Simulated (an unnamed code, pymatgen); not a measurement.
# From a powder pattern to the unit cell

Radiation: Cu Kα (mean) X-rays, λ = 1.54184 Å. One phase. It contains Pb and Zn.

Simulated with pymatgen: kinematic powder X-ray diffraction, neutral independent atoms without anomalous dispersion, Lorentz-polarisation factor of an unpolarised beam without monochromator; no thermal factor. Listed are lines of intensity 2 or more between 5° and 100°, the first 28.

2θ in degrees (relative intensity): 22.528 (31), 25.222 (24), 25.231 (24), 33.549 (52), 34.070 (100), 34.596 (48), 35.976 (87), 42.432 (13), 43.294 (12), 45.991 (22), 51.782 (15), 51.801 (15), 52.439 (3.6), 53.170 (7.0), 53.904 (3.4), 56.473 (3.0), 57.156 (5.7), 57.869 (2.8), 58.449 (5.4), 58.462 (5.3), 59.051 (21), 60.409 (19), 62.807 (17), 63.124 (17), 63.779 (16), 64.118 (16), 70.510 (6.1), 71.734 (12)

Q: What are the crystal system, the lattice parameters and the possible space groups?

The lines index on monoclinic axes, where 1/d² = h²a*² + k²b*² + l²c*² + 2hl a*c* cos β*. Least squares over the listed lines gives a*² = 0.080261, b*² = 0.080206, c*² = 0.064197 and 2a*c* cos β* = 0.004305 Å⁻².

| 2θ (°) | 1/d² obs | hkl | 1/d² calc |
| --- | --- | --- | --- |
| 22.528 | 0.06420 | 001 | 0.06420 |
| 25.222 | 0.08021 | 010 | 0.08021 |
| 25.231 | 0.08026 | 100 | 0.08026 |
| 33.549 | 0.14015 | 1 0 -1 | 0.14015 |
| 34.070 | 0.14441 | 011 | 0.14440 |
| 34.596 | 0.14876 | 101 | 0.14876 |
| 35.976 | 0.16047 | 110 | 0.16047 |
| 42.432 | 0.22035 | 1 1 -1 | 0.22036 |
| 43.294 | 0.22896 | 111 | 0.22897 |
| 45.991 | 0.25679 | 002 | 0.25679 |
| 51.782 | 0.32083 | 020 | 0.32082 |
| 51.801 | 0.32104 | 200 | 0.32104 |
| 52.439 | 0.32844 | 1 0 -2 | 0.32844 |
| 53.170 | 0.33699 | 012 | 0.33699 |
| 53.904 | 0.34566 | 102 | 0.34566 |
| 56.473 | 0.37663 | 2 0 -1 | 0.37663 |
| 57.156 | 0.38502 | 021 | 0.38502 |
| 57.869 | 0.39385 | 201 | 0.39385 |

(The table shows the first 18 lines; the rest index alike.) Cell: a = 3.5314 Å, b = 3.5310 Å, c = 3.9486 Å, β = 91.72°; volume 49.2 Å³. Other choices of a and c in the same plane describe the same lattice.

In the true structure no condition holds for general hkl: the lattice is primitive. The space group sets no further condition on zones or rows. Absences alone leave P2, Pm and P2/m; intensities must choose among them.

The lines alone don't give the cell's content. In the model, 1 formula unit of ZnPb fills the cell, 24.6 Å³ a site, density 9.20 g/cm³.

The pattern was computed from this structure, ZnPb, P2/m (no. 10):

```csv
site,atom,x,y,z
1h,Pb,1/2,1/2,1/2
1a,Zn,0,0,0
```

The structure is made up (other elements in a known structure type) and was relaxed with DFT (PBE) in that symmetry; it need not be stable. For this simulation it was changed by hand, without relaxation: the cell is strained.

Run times and hardware (ZnPb), all on 4 threads of Intel Xeon Platinum 8488C (Sapphire Rapids), shared host:

| program | run | level | atoms | k-mesh | cutoff | wall time |
| --- | --- | --- | --- | --- | --- | --- |
| pymatgen | X-ray powder pattern | – | – | – | – | 1.4 s |
| unnamed code | cell relaxation | PBE | 2 | 8×8×6 | 420 eV | 5.8 s |

[Logs are printed without paths, hosts, clocks, repeated set-up lines and the standing remarks that a program may print on its own settings, such as how far it seeks lower states.]

[A formula made up here can match a known compound.]
